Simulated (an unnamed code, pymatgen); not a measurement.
**Diffraction from MoS with Se in place of S**

Space group Fm-3m (no. 225), a = 4.9561 Å.

| site | atom | x | y | z |
| --- | --- | --- | --- | --- |
| 4b | Mo | 1/2 | 0 | 0 |
| 4a | S | 0 | 0 | 0 |

A made-up structure: cell and coordinates come from a PBE relaxation of a made-up starting structure.

Simulated with pymatgen: kinematic powder X-ray diffraction, neutral independent atoms without anomalous dispersion, Lorentz-polarisation factor of an unpolarised beam without monochromator; no thermal factor.

Radiation: X-rays of λ = 0.4959 Å; lines of intensity 0.5 or more. Sites are counted in the order of the table. The series: Se in place of S, at the fixed cell. At x = 0.3 the mixed sites hold 0.7 S, 0.3 Se (multiplicity 4), and the other members scale with x.

Line positions don't change along the series; relative intensities do. Lines of equal d are named together, the strongest family first.

```
2θ (°)      hkl  x = 0   0.05    0.2    0.3
  9.94      111   47.3   42.5   30.3   23.8
 11.48      200  100.0  100.0  100.0  100.0
 16.27      220   73.7   73.9   74.3   74.6
 19.10      311   24.6   22.0   15.5   12.1
 19.96      222   26.7   26.8   27.0   27.1
 23.09      400   12.9   12.9   13.0   13.1
 25.19      331   10.5    9.4    6.7    5.2
 25.86      420   36.2   36.3   36.5   36.6
 28.38      422   26.9   26.9   27.0   27.1
 30.14  511+333    7.7    6.9    4.9    3.9
 32.88      440    8.2    8.2    8.2    8.2
 34.43      531    7.3    6.5    4.7    3.7
 34.94  442+600   16.5   16.5   16.4   16.4
 36.89      620   10.8   10.8   10.8   10.8
 38.30      533    2.5    2.3    1.7    1.3
 38.76      622    9.1    9.1    9.0    9.0
```

Among lines that reach an intensity of 2 and stay in both lists, at x = 0.3 311 falls most (24.6 to 12.1). Each list is scaled to its own strongest line, so a change of that line moves all others; ratios of lines are what counts.

The contrast between S and Se is 18 electrons for X-rays and 5.12 fm for neutrons (2.847 and 7.97 fm).

The same ends with neutrons of λ = 1.622 Å (no thermal factor), 2θ from 0° to 150°, the lines of either list (24 at most); a dash means not among the strongest:

| 2θ (°) | hkl | x = 0 | 0.3 |
| --- | --- | --- | --- |
| 32.93 | 111 | 25.8 | 7.0 |
| 38.21 | 200 | 90.2 | 90.2 |
| 55.14 | 220 | 96.1 | 96.1 |
| 65.74 | 311 | 24.1 | 6.5 |
| 69.06 | 222 | 46.0 | 46.0 |
| 81.77 | 400 | 28.2 | 28.2 |
| 91.00 | 331 | 16.7 | 4.5 |
| 94.08 | 420 | 100.0 | 100.0 |
| 106.58 | 422 | 95.0 | 95.0 |
| 116.48 | 511+333 | 20.9 | 5.6 |
| 135.54 | 440 | 56.3 | 56.3 |

Measured cost of this study's runs, whether or not they are used above (MoS), all on 4 threads of Arm Neoverse V1, shared host:

| program | run | level | atoms | k-mesh | cutoff | runs | wall time |
| --- | --- | --- | --- | --- | --- | --- | --- |
| pymatgen | X-ray powder pattern | – | – | – | – | 4 | 1.9 s each |
| pymatgen | neutron powder pattern | – | – | – | – | 2 | 1.9 s each |
| unnamed code | cell relaxation | PBE | 2 | 8×8×8 | 420 eV | 1 | 2.4 s |

[Logs are printed without paths, hosts, clocks, repeated set-up lines and the standing remarks that a program may print on its own settings, such as how far it seeks lower states.]

[A formula made up here can match a known compound.]
